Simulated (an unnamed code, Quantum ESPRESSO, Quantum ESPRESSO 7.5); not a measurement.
# The work function of Ba(100), 5 layers, one monolayer of H on top sites, level by level

How much energy does it take to lift an electron out of Ba(100), 5 layers, one monolayer of H on top sites, and how far do the settings matter?

Main program and level: Quantum ESPRESSO 7.5; plane-wave DFT, PBE, GBRV ultrasoft pseudopotentials (geometry and cross-check by the unnamed code with PAW datasets; geometry under PBE).

## 1. Starting point

The cell holds 6 atoms: 5 Ba and 1 H. Its edges and angles: a = 5.020 Å, b = 5.020 Å, c = 29.040 Å, α = 90.0°, β = 90.0°, γ = 90.0°. It derives from Ba. Vacuum lies along c.

## 2. Relaxation with the unnamed code

A relaxation in the unnamed code fixes the structure of this slab for the runs on it.

The input, input.yaml:

```yaml
crystal:
  lattice:
    - [5.02, 0.0, 0.0]
    - [0.0, 5.02, 0.0]
    - [0.0, 0.0, 29.04]
  atoms:
    - { symbol: Ba, position: [0.0, 0.0, 0.2858126722] }
    - { symbol: Ba, position: [0.5, 0.5, 0.3722451791] }
    - { symbol: Ba, position: [0.0, 0.0, 0.458677686] }
    - { symbol: Ba, position: [0.5, 0.5, 0.5451101928] }
    - { symbol: Ba, position: [0.0, 0.0, 0.6315426997] }
    - { symbol: H, position: [0.0, 0.0, 0.7162534435] }
kpoints:
  mp_grid: { grid: [6, 6, 1] }
hamiltonian:
  xc: pbe
scf:
  occupations: { method: fermi_dirac, width: 0.1 }
  convergence: { dr2_threshold: 1.0e-08 }
efield:
  axis: 3
  dipole_correction: true
  ramp_position: 0.97
  ramp_width: 0.04
relax:
  f_tol: 0.01
  constraints: [{ sites: [0, 1, 2] }]
output:
  write_potential: true
  write_density: true
  volumetric_format: npy
```

Launch:

```console
> dft run input.yaml --threads 4 --pin off --max-ram 8192MiB --backend cpu --events-out ev --progress --plain --runs-dir out
```

Numbers of over 12 decimals in the logs are rounded to 6 here.

Output:

```text
Engine: dft, aarch64-unknown-linux-gnu
Pseudopotentials: kind: paw
Pseudopotential: Ba, paw, valence charge 10, recommended cutoff 420 eV (normal), Ba.paw
Pseudopotential: H, paw, valence charge 1, recommended cutoff 420 eV (normal), H.paw
Functional definition: PBE
  parameter kappa = 0.804
  parameter beta = 0.066725
  exchange = pbe_x(kappa = kappa, mu = beta*pi^2/3)
  correlation = pbe_c(beta = beta)
Crystal: 6 atoms, lattice volume = 731.820 Å³
Basis set: ecut = 420 eV, 14325 PW (Γ), exchange–correlation on 72×72×400 points (8 copies of the dense FFT grid, shifted against one another)
Bands: 32, of which v1, the nominal top of the filled ones, is band 26 counted from 1 (25 counted from 0)
Symmetry: 8 space group operations
Space group: P4mm (ITA 99), of the structure as read, at distance tolerance 9.0e-5 Å
k-points: 10 of 36
Non-local potential: Ba, projectors of the file, l = 0: 3, l = 1: 2, l = 2: 2, l = 3: 2
Non-local potential: H, projectors of the file, l = 0: 2, l = 1: 1
PAW form: soft (Blöchl's): semilocal exchange-correlation on the pseudo side does not see the compensation charge
PAW one-centre angular grid: Ba, 194 points (default); XC on 64 Gauss nodes
PAW one-centre angular grid: H, 110 points (default); XC on 64 Gauss nodes
Initial density: superposition of atomic densities (neutral atoms: chi_scale 0, normalization atom), corrected by the library's trained network
Initial wavefunctions: pseudopotential atomic-orbital guess
Functional: x = pbe(κ = 0.804, μ = 0.219515), c = pbe(β = 0.066725)
SCF iter   1: F=—  HF=-29761.674968 eV  |F-HF|=—  |Δ(HF+E_count)|=         —  Δρ=1.51e-3  dr2=1.49e-1  ethr=1.77e-3  p=-0.564 e·Å  D=-1.40e-1 V/Å  ΔV_dip=4.05 eV  dr2_dipole=5.38e-3  V_vac-E_F(+/−)=6.40/2.35 eV  ⟨swp⟩=19.2  Hψ=6012  notcnv=0
efield: sawtooth ramp at fractional position 0.9700 (set: `efield.ramp_position`, or a place that a band, a saddle search or an elastic batch's reference lends), width 0.0400; the density the first Hamiltonian is built on has a dipole p = -0.564 e·Å; the dipole correction subtracts the counter field D = -1.40e-1 V/Å, which shifts the + side's vacuum level by +4.05 eV against the − side's; the planar-averaged density in the ramp window peaks in size at 1.5e-5 e/Å³
automatic band count: the SCF goes on with 38 bands, as 32 were too few: the levels above may hold too much charge
preconditioner: auto → LDOS  [metal: Δε(μ)=0.030 eV  Ē_g=1.776 eV  σ=0.100 eV  W_gap=0.08  n_scr=60 (ndim 8)  ℏωp=4.6 eV  f_vac=0.469  D(μ)=9.93/eV (n_scr^D=50)  β→1.0]
SCF iter   2: F=—  HF=-29761.678177 eV  |F-HF|=—  |Δ(HF+E_count)|=   3.21e-3  Δρ=6.20e-4  dr2=1.27e-2  ethr=2.92e-4  p=-0.526 e·Å  D=-1.30e-1 V/Å  ΔV_dip=3.77 eV  dr2_dipole=1.44e-4  V_vac-E_F(+/−)=6.13/2.35 eV  ⟨swp⟩=2.2  Hψ=524  notcnv=0
SCF iter   3: F=—  HF=-29761.679780 eV  |F-HF|=—  |Δ(HF+E_count)|=   1.60e-3  Δρ=3.60e-4  dr2=6.04e-3  ethr=2.50e-5  p=-0.515 e·Å  D=-1.27e-1 V/Å  ΔV_dip=3.70 eV  dr2_dipole=1.27e-3  V_vac-E_F(+/−)=6.05/2.35 eV  ⟨swp⟩=2.1  Hψ=565  notcnv=0
SCF iter   4: F=—  HF=-29761.679693 eV  |F-HF|=—  |Δ(HF+E_count)|=   8.71e-5  Δρ=1.25e-4  dr2=2.25e-4  ethr=1.18e-5  p=-0.512 e·Å  D=-1.27e-1 V/Å  ΔV_dip=3.67 eV  dr2_dipole=1.66e-5  V_vac-E_F(+/−)=6.03/2.36 eV  ⟨swp⟩=1.8  Hψ=492  notcnv=0
SCF iter   5: F=—  HF=-29761.679798 eV  |F-HF|=—  |Δ(HF+E_count)|=   1.05e-4  Δρ=3.45e-5  dr2=1.80e-5  ethr=4.41e-7  p=-0.510 e·Å  D=-1.26e-1 V/Å  ΔV_dip=3.66 eV  dr2_dipole=2.01e-6  V_vac-E_F(+/−)=6.02/2.36 eV  ⟨swp⟩=2.4  Hψ=652  notcnv=0
SCF iter   6: F=—  HF=-29761.679812 eV  |F-HF|=—  |Δ(HF+E_count)|=   1.40e-5  Δρ=1.03e-5  dr2=4.44e-6  ethr=3.54e-8  p=-0.510 e·Å  D=-1.26e-1 V/Å  ΔV_dip=3.66 eV  dr2_dipole=9.52e-7  V_vac-E_F(+/−)=6.02/2.36 eV  ⟨swp⟩=2.0  Hψ=591  notcnv=0
SCF iter   7: F=—  HF=-29761.679763 eV  |F-HF|=—  |Δ(HF+E_count)|=   4.83e-5  Δρ=5.17e-6  dr2=1.09e-6  ethr=8.71e-9  p=-0.510 e·Å  D=-1.26e-1 V/Å  ΔV_dip=3.66 eV  dr2_dipole=2.89e-7  V_vac-E_F(+/−)=6.02/2.36 eV  ⟨swp⟩=2.3  Hψ=555  notcnv=0
SCF iter   8: F=—  HF=-29761.679764 eV  |F-HF|=—  |Δ(HF+E_count)|=   7.34e-8  Δρ=1.58e-6  dr2=1.05e-7  ethr=2.14e-9  p=-0.510 e·Å  D=-1.26e-1 V/Å  ΔV_dip=3.66 eV  dr2_dipole=1.89e-8  V_vac-E_F(+/−)=6.02/2.36 eV  ⟨swp⟩=2.4  Hψ=609  notcnv=0
SCF iter   9: F=-29761.679764 eV  HF=-29761.679764 eV  |F-HF|=7.17e-9  |Δ(HF+E_count)|=   3.18e-9  Δρ=5.70e-7  dr2=7.25e-9  ethr=1.96e-11  p=-0.510 e·Å  D=-1.26e-1 V/Å  ΔV_dip=3.66 eV  dr2_dipole=2.67e-10  V_vac-E_F(+/−)=6.02/2.36 eV  ⟨swp⟩=9.1  Hψ=2948  notcnv=0
SCF 1 converged in 9 iterations: F = -29761.679764 eV  dr2 = 7.25e-9
  greatest PAW one-centre occupation: 0.959 electrons in one spin orbital (limit 2), on the Ba atom at site 3 (counted from 0), in its partial waves of l = 0
relax step   1: F+E_penalty+E_count = -29761.67976353 eV  Δ(F+E_penalty+E_count) = +0.000e0 eV  max|allowed force component| = 1.079e0 eV/Å  Δτ_max = 0.0000 Å  (9 SCF iters, accepted)
Bands: 38, of which v1, the nominal top of the filled ones, is band 26 counted from 1 (25 counted from 0)
Initial density: handed on by an earlier stage of this run
Initial wavefunctions: those handed on with the density
iter 1 solved again at ethr=7.55e-4 eV; its pass at ethr=3.10e-3 eV (dr2=3.85e-1 eV) is discarded
SCF iter   1: F=—  HF=-29761.870986 eV  |F-HF|=—  |Δ(HF+E_count)|=         —  Δρ=4.27e-3  dr2=3.64e-1  ethr=7.55e-4  p=-0.510 e·Å  D=-1.26e-1 V/Å  ΔV_dip=3.66 eV  dr2_dipole=8.62e-2  V_vac-E_F(+/−)=6.00/2.33 eV  ⟨swp⟩=1.1  Hψ=1717  notcnv=0
efield: sawtooth ramp at fractional position 0.9700 (set: `efield.ramp_position`, or a place that a band, a saddle search or an elastic batch's reference lends), width 0.0400; the density the first Hamiltonian is built on has a dipole p = -0.510 e·Å; the dipole correction subtracts the counter field D = -1.26e-1 V/Å, which shifts the + side's vacuum level by +3.66 eV against the − side's; the planar-averaged density in the ramp window peaks in size at 1.3e-6 e/Å³
preconditioner: auto → LDOS  [metal: Δε(μ)=0.040 eV  Ē_g=1.885 eV  σ=0.100 eV  W_gap=0.10  n_scr=60 (ndim 8)  ℏωp=4.6 eV  f_vac=0.470  D(μ)=9.37/eV (n_scr^D=50)  β→1.0]
SCF iter   2: F=—  HF=-29761.829630 eV  |F-HF|=—  |Δ(HF+E_count)|=   4.14e-2  Δρ=1.27e-3  dr2=2.77e-2  ethr=7.14e-4  p=-0.447 e·Å  D=-1.11e-1 V/Å  ΔV_dip=3.21 eV  dr2_dipole=2.93e-3  V_vac-E_F(+/−)=5.57/2.35 eV  ⟨swp⟩=2.9  Hψ=567  notcnv=0
[...]
SCF iter   7: F=—  HF=-29761.865017 eV  |F-HF|=—  |Δ(HF+E_count)|=   4.31e-5  Δρ=3.01e-6  dr2=1.71e-7  ethr=5.91e-9  p=-0.466 e·Å  D=-1.15e-1 V/Å  ΔV_dip=3.35 eV  dr2_dipole=1.32e-10  V_vac-E_F(+/−)=5.71/2.36 eV  ⟨swp⟩=2.1  Hψ=590  notcnv=0
SCF iter   8: F=—  HF=-29761.865017 eV  |F-HF|=—  |Δ(HF+E_count)|=   9.15e-8  Δρ=1.52e-6  dr2=3.83e-8  ethr=3.35e-10  p=-0.466 e·Å  D=-1.15e-1 V/Å  ΔV_dip=3.35 eV  dr2_dipole=7.15e-9  V_vac-E_F(+/−)=5.71/2.36 eV  ⟨swp⟩=2.0  Hψ=607  notcnv=0
SCF iter   9: F=-29761.865017 eV  HF=-29761.865017 eV  |F-HF|=5.56e-9  |Δ(HF+E_count)|=   1.40e-8  Δρ=5.26e-7  dr2=8.80e-9  ethr=1.96e-11  p=-0.466 e·Å  D=-1.15e-1 V/Å  ΔV_dip=3.35 eV  dr2_dipole=2.34e-9  V_vac-E_F(+/−)=5.71/2.36 eV  ⟨swp⟩=10.4  Hψ=2642  notcnv=0
SCF 3 converged in 9 iterations: F = -29761.865017 eV  dr2 = 8.80e-9
relax step   3: F+E_penalty+E_count = -29761.86501712 eV  Δ(F+E_penalty+E_count) = -3.351e-2 eV  max|allowed force component| = 1.512e-1 eV/Å  Δτ_max = 0.1946 Å  (9 SCF iters, accepted)
[...]
relax step   4: F+E_penalty+E_count = -29761.87649619 eV  Δ(F+E_penalty+E_count) = -1.148e-2 eV  max|allowed force component| = 4.864e-2 eV/Å  Δτ_max = 0.1960 Å  (10 SCF iters, accepted)
[...]
relax step   5: F+E_penalty+E_count = -29761.88060065 eV  Δ(F+E_penalty+E_count) = -4.104e-3 eV  max|allowed force component| = 5.255e-2 eV/Å  Δτ_max = 0.1880 Å  (9 SCF iters, accepted)
SCF iter   1: F=—  HF=-29761.883673 eV  |F-HF|=—  |Δ(HF+E_count)|=         —  Δρ=7.47e-4  dr2=4.95e-2  ethr=2.21e-4  p=-0.463 e·Å  D=-1.15e-1 V/Å  ΔV_dip=3.33 eV  dr2_dipole=1.83e-2  V_vac-E_F(+/−)=5.69/2.36 eV  ⟨swp⟩=4.6  Hψ=900  notcnv=0
efield: sawtooth ramp at fractional position 0.9700 (set: `efield.ramp_position`, or a place that a band, a saddle search or an elastic batch's reference lends), width 0.0400; the density the first Hamiltonian is built on has a dipole p = -0.463 e·Å; the dipole correction subtracts the counter field D = -1.15e-1 V/Å, which shifts the + side's vacuum level by +3.33 eV against the − side's; the planar-averaged density in the ramp window peaks in size at 1.5e-6 e/Å³
preconditioner: auto → LDOS  [metal: Δε(μ)=0.037 eV  Ē_g=1.824 eV  σ=0.100 eV  W_gap=0.09  n_scr=60 (ndim 8)  ℏωp=4.6 eV  f_vac=0.457  D(μ)=9.25/eV (n_scr^D=40)  β→1.0]
SCF iter   2: F=—  HF=-29761.881983 eV  |F-HF|=—  |Δ(HF+E_count)|=   1.69e-3  Δρ=2.76e-4  dr2=4.59e-3  ethr=9.70e-5  p=-0.462 e·Å  D=-1.14e-1 V/Å  ΔV_dip=3.32 eV  dr2_dipole=2.38e-3  V_vac-E_F(+/−)=5.68/2.37 eV  ⟨swp⟩=1.5  Hψ=465  notcnv=0
SCF iter   3: F=—  HF=-29761.881947 eV  |F-HF|=—  |Δ(HF+E_count)|=   3.64e-5  Δρ=1.14e-4  dr2=2.13e-4  ethr=8.99e-6  p=-0.463 e·Å  D=-1.14e-1 V/Å  ΔV_dip=3.32 eV  dr2_dipole=8.48e-5  V_vac-E_F(+/−)=5.69/2.36 eV  ⟨swp⟩=2.0  Hψ=442  notcnv=0
SCF iter   4: F=—  HF=-29761.881949 eV  |F-HF|=—  |Δ(HF+E_count)|=   1.97e-6  Δρ=5.59e-5  dr2=7.31e-5  ethr=4.18e-7  p=-0.463 e·Å  D=-1.14e-1 V/Å  ΔV_dip=3.32 eV  dr2_dipole=1.91e-5  V_vac-E_F(+/−)=5.69/2.36 eV  ⟨swp⟩=2.0  Hψ=505  notcnv=0
SCF iter   5: F=—  HF=-29761.881958 eV  |F-HF|=—  |Δ(HF+E_count)|=   9.61e-6  Δρ=9.60e-6  dr2=3.78e-6  ethr=1.43e-7  p=-0.463 e·Å  D=-1.14e-1 V/Å  ΔV_dip=3.33 eV  dr2_dipole=1.18e-6  V_vac-E_F(+/−)=5.69/2.36 eV  ⟨swp⟩=2.0  Hψ=485  notcnv=0
SCF iter   6: F=—  HF=-29761.881917 eV  |F-HF|=—  |Δ(HF+E_count)|=   4.10e-5  Δρ=3.05e-6  dr2=2.05e-7  ethr=7.41e-9  p=-0.463 e·Å  D=-1.15e-1 V/Å  ΔV_dip=3.33 eV  dr2_dipole=3.41e-8  V_vac-E_F(+/−)=5.69/2.36 eV  ⟨swp⟩=2.1  Hψ=491  notcnv=0
SCF iter   7: F=—  HF=-29761.881917 eV  |F-HF|=—  |Δ(HF+E_count)|=   6.84e-8  Δρ=8.23e-7  dr2=1.82e-8  ethr=4.02e-10  p=-0.463 e·Å  D=-1.14e-1 V/Å  ΔV_dip=3.32 eV  dr2_dipole=4.14e-9  V_vac-E_F(+/−)=5.69/2.36 eV  ⟨swp⟩=2.1  Hψ=582  notcnv=0
SCF iter   8: F=-29761.881917 eV  HF=-29761.881917 eV  |F-HF|=4.18e-10  |Δ(HF+E_count)|=   1.46e-8  Δρ=3.90e-7  dr2=2.53e-9  ethr=1.96e-11  p=-0.463 e·Å  D=-1.14e-1 V/Å  ΔV_dip=3.32 eV  dr2_dipole=2.69e-10  V_vac-E_F(+/−)=5.69/2.36 eV  ⟨swp⟩=11.3  Hψ=2664  notcnv=0
SCF 6 converged in 8 iterations: F = -29761.881917 eV  dr2 = 2.53e-9
relax step   6: F+E_penalty+E_count = -29761.88191731 eV  Δ(F+E_penalty+E_count) = -1.317e-3 eV  max|allowed force component| = 1.939e-3 eV/Å  Δτ_max = 0.0317 Å  (8 SCF iters, accepted)
NSCF: frozen V_eff on 10 k-points
the band table was solved once a step of the walk had ended and its energy, with any forces and stress, was formed, with the checks that follow a solve (1967 applications of the Hamiltonian). They found nothing against the state; the energy, forces and stress were not computed again (output.eigenvalues in the input reference)
WARN: The output density's exchange-correlation potential varies sharply where the density is thin. Do not read a vacuum level from v_tot or v_xc, or from such a field of the output density. On a cell that repeats whose density bears no net charge and no dipole along the vacuum's axis use v_es (v_loc + v_h of the components); under efield.dipole_correction with no amplitude use v_es + v_field, which holds any externa [...]
SCF converged after 8 iterations
Free energy (F): -29761.881917 eV
Harris-Foulkes:  -29761.881917 eV  (|F-HF|=4.18e-10)
Internal energy: -29761.578788 eV  (E = F + TS)
E sigma→0 (E₀):  -29761.730353 eV
Entropy (-TS):   -0.303129 eV (-50.521 meV/atom)
Fermi energy:    0.372838 eV
Dipole field:    D = -0.114480 V/Å  (p = -0.462992 e·Å, saw-weighted, corrected)
Work function:   Φ+ = 5.6884 eV   Φ− = 2.3639 eV
Levels:          The Fermi level and band energies are counted from a zero that moves with the ramp; work functions are not
--- Per-component energies (eV) ---
  E_band       = -704.852736
  E_kinetic    = 843.139331
  E_local      = -14947.277582  (includes V_loc(G=0)·N_el)
  E_nonlocal   = 286.621605
  E_hartree    = 6985.989209
  E_xc         = -839.433285
  E_vxc        = -676.510709  (∫ρ·V_xc dr)
  E_paw        = -26129.502743  (= ΣΔE_a)
  E_vpaw       = -179.325629  (= ΣTr[D̂ρ^β])
  E_aug_tail   = -0.001134  (compensation charges beyond the density's cutoff)
  E_efield     = 0.026502  (sawtooth field / dipole correction)
  E_vefield    = -3.475295  (∫n·V_field dr)
  E_ewald      = 4038.859309
  E_smearing   = -0.303129  (= −TS)
  E_closure    = -0.000000  (closes the sum)
  Σ components = -29761.881917   (vs F -29761.881917, Δ=0.00e0)
--- Forces (eV/Å), atoms counted from 1 ---
  atom   1  Ba    -0.00000000     0.00000000    -0.06761510
  atom   2  Ba    -0.00000000     0.00000000     0.15226244
  atom   3  Ba     0.00000000     0.00000000    -0.08436318
  atom   4  Ba    -0.00000000     0.00000000    -0.00140290
  atom   5  Ba     0.00000000     0.00000000     0.00193897
  atom   6  H     -0.00000000     0.00000000    -0.00081261
  max |Σ_I F_I| component: 7.62e-6 eV/Å
--- Band table (eV; the first three rows and the last of 10) ---
  k-point 0: bands = [... 22 lower, -0.8428, -0.3424, -0.0652, -0.0011, 0.0078, 0.4640, 1.1090, 1.1676, ... 8 higher]
  k-point 1: bands = [... 22 lower, -0.7376, -0.2908, 0.0259, 0.1450, 0.1728, 0.5486, 1.0543, 1.1909, ... 8 higher]
  k-point 2: bands = [... 22 lower, -0.5779, -0.2672, 0.0159, 0.3212, 0.5235, 0.8494, 1.0584, 1.2275, ... 8 higher]
  k-point 9: bands = [... 22 lower, -0.1384, 0.3607, 0.5089, 0.7333, 0.7333, 0.8198, 0.8731, 0.8731, ... 8 higher]
--- Relaxed structure (6 steps of the walk, 6 accepted, 0 SCFs on fresh bases) ---
  F+E_penalty+E_count = -29761.88191731 eV   max|allowed force component| = 1.939e-3 eV/Å
  atoms:
    - { symbol: Ba, position: [0.0, 0.0, 0.2858126722] }
    - { symbol: Ba, position: [0.5, 0.5, 0.3722451791] }
    - { symbol: Ba, position: [0.0, 0.0, 0.458677686] }
    - { symbol: Ba, position: [0.5, 0.5, 0.547459] }
    - { symbol: Ba, position: [0, 0.0, 0.655512] }
    - { symbol: H, position: [0, 0.0, 0.731630] }
```

Elapsed: 47 s, on 4 threads of Arm Neoverse V1, shared host; peak memory 1.1 GiB.

Relaxation path:

| step | energy less that of the first step (eV) | largest force component (eV/Å) |
| --- | --- | --- |
| 1 | 0.0000 | 1.0793 |
| 2 | -0.1517 | 0.3321 |
| 3 | -0.1853 | 0.1512 |
| 4 | -0.1967 | 0.0486 |
| 5 | -0.2008 | 0.0526 |
| 6 | -0.2022 | 0.0019 |

Forces are held to the 8 operations that the run works with; a distortion that breaks them can't arise in this run.

The atoms that moved most (Å):

| atom | dx | dy | dz | length |
| --- | --- | --- | --- | --- |
| Ba5 | 0.000 | 0.000 | 0.696 | 0.696 |
| H6 | 0.000 | 0.000 | 0.447 | 0.447 |
| Ba4 | 0.000 | 0.000 | 0.068 | 0.068 |

Final coordinates:

```cif
data_structure
_symmetry_space_group_name_H-M 'P 1'
_symmetry_Int_Tables_number 1
_cell_length_a 5.0200
_cell_length_b 5.0200
_cell_length_c 29.0400
_cell_angle_alpha 90.000
_cell_angle_beta 90.000
_cell_angle_gamma 90.000
_cell_volume 731.82
loop_
_atom_site_label
_atom_site_type_symbol
_atom_site_fract_x
_atom_site_fract_y
_atom_site_fract_z
_atom_site_occupancy
Ba1 Ba 0.00000 0.00000 0.28581 1
Ba2 Ba 0.50000 0.50000 0.37225 1
Ba3 Ba 0.00000 0.00000 0.45868 1
Ba4 Ba 0.50000 0.50000 0.54746 1
Ba5 Ba 0.00000 0.00000 0.65551 1
H6 H 0.00000 0.00000 0.73163 1
```

The relaxation lowers the energy by 34 meV an atom. Held were the atoms numbered 1, 2 and 3; the forces quoted are those on the free ones.

Read from the output:

* free energy: -29761.8819 eV
* energy at zero smearing: -29761.7304 eV
* smearing term TS: 0.3031 eV
* Fermi energy: 0.3728 eV
* symmetry operations: 8
* work function of the upper face: 5.688 eV
* work function of the lower face: 2.364 eV
* dipole along the normal: -0.4630 e·Å

(Part 1 of 7 ends here.)

[Logs are printed without paths, hosts, clocks, repeated set-up lines and the standing remarks that a program may print on its own settings, such as how far it seeks lower states.]

[Hosts, paths, dates, database ids (printed as entryN), source tags and the programs' standing remarks are cut or masked in the printed files.]

[Maps of the electrostatic potential energy from the unnamed code leave out the sawtooth potential of an applied field or a dipole correction, so their vacuum need not be flat; planar profiles and work functions include it.]
